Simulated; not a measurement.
## ZrSe2 monolayer (2H): optical mode 2 E'' single part against strain, fitted and tested on a withheld row

System: ZrSe2 monolayer (2H), 1 Zr and 2 Se in the cell.

Method: DFT LDA, scalar-relativistic, plane waves, PAW; PAW set soft_1. Settings shared by all rows: cutoff 420 eV, 9×9×1 k-mesh. The width is clamped, so the contraction across the strain that a free sheet shows is left out. These are harmonic frequencies at zero temperature: anharmonic shifts, linewidths and thermal expansion are left out. The starting cell was built on a prototype and not taken from a measurement. The PAW files were made for PBE; the program adapts parts of them to the functional of the run, but their partial waves stay those of PBE, an approximation that was not tested in this session. Only the zone centre was solved, so an instability at another wavevector cannot show here. In a sheet the LO-TO splitting vanishes at the zone centre, so no such term is missing here.

Optical modes are counted from below at rest and tracked from member to member by their patterns, and modes that stay within 0.3 cm⁻¹ of each other stand once; the cell is clamped and the atoms are relaxed.

The table, with one value held back:

| strain (%) | optical mode 2 E'' single part (cm⁻¹) |
| --- | --- |
| -3 | 63.47 |
| -2 | 64.58 |
| -1 | 64.76 |
| 0 | 64.17 |
| 1 | 62.90 |
| 2 | ? |
| 3 | 58.34 |
| 4 | 55.09 |
| 5 | 51.02 |

Q: What optical mode 2 E'' single part should the row at strain = 2 % hold? Fit a suitable law to the other rows.

**Law.** A mode that keeps its pattern shifts smoothly with strain, linearly at first; a cubic holds the slope and its change. In symbols, ω = c0 + c1 x + c2 x² + c3 x³, x in %, with optical mode 2 E'' single part in cm⁻¹.

**Fit.** Least squares on 8 rows gives c0 = 64.2065, c1 = -0.89511, c2 = -0.36466 and c3 = 0.0035722.

| strain (%) | computed | fit | computed − fit |
| --- | --- | --- | --- |
| -3 | 63.47 | 63.513 | -0.043 |
| -2 | 64.58 | 64.510 | 0.070 |
| -1 | 64.76 | 64.733 | 0.027 |
| 0 | 64.17 | 64.207 | -0.037 |
| 1 | 62.90 | 62.950 | -0.050 |
| 3 | 58.34 | 58.336 | 0.004 |
| 4 | 55.09 | 55.020 | 0.070 |
| 5 | 51.02 | 51.061 | -0.041 |

At zero strain the mode shifts by -0.895 cm⁻¹, or -1.39 %, for each percent of strain.

**Prediction.** At strain = 2 % the law predicts 60.986 cm⁻¹. The computed value is 60.95 cm⁻¹, 0.036 below the prediction (0.1 % of it). The row lies between fitted rows, so this is an interpolation. The miss is smaller than the rms residual of the fit, 0.047.

Wall times in the study that this comes from, which may hold more runs than are used here (LDA, ZrSe2, 3 atoms, k-mesh 9×9×1, cutoff 420 eV), all on 4 threads of Arm Neoverse V1, shared host:

| run | runs | wall time |
| --- | --- | --- |
| cell relaxation | 2 | 18 to 24 s each |
| DFPT phonons | 9 | 65 to 92 s each |
| relaxation of atoms | 8 | 28 to 31 s each |

[Hosts, paths, dates, database ids (printed as entryN), source tags and the programs' standing remarks are cut or masked in the printed files.]
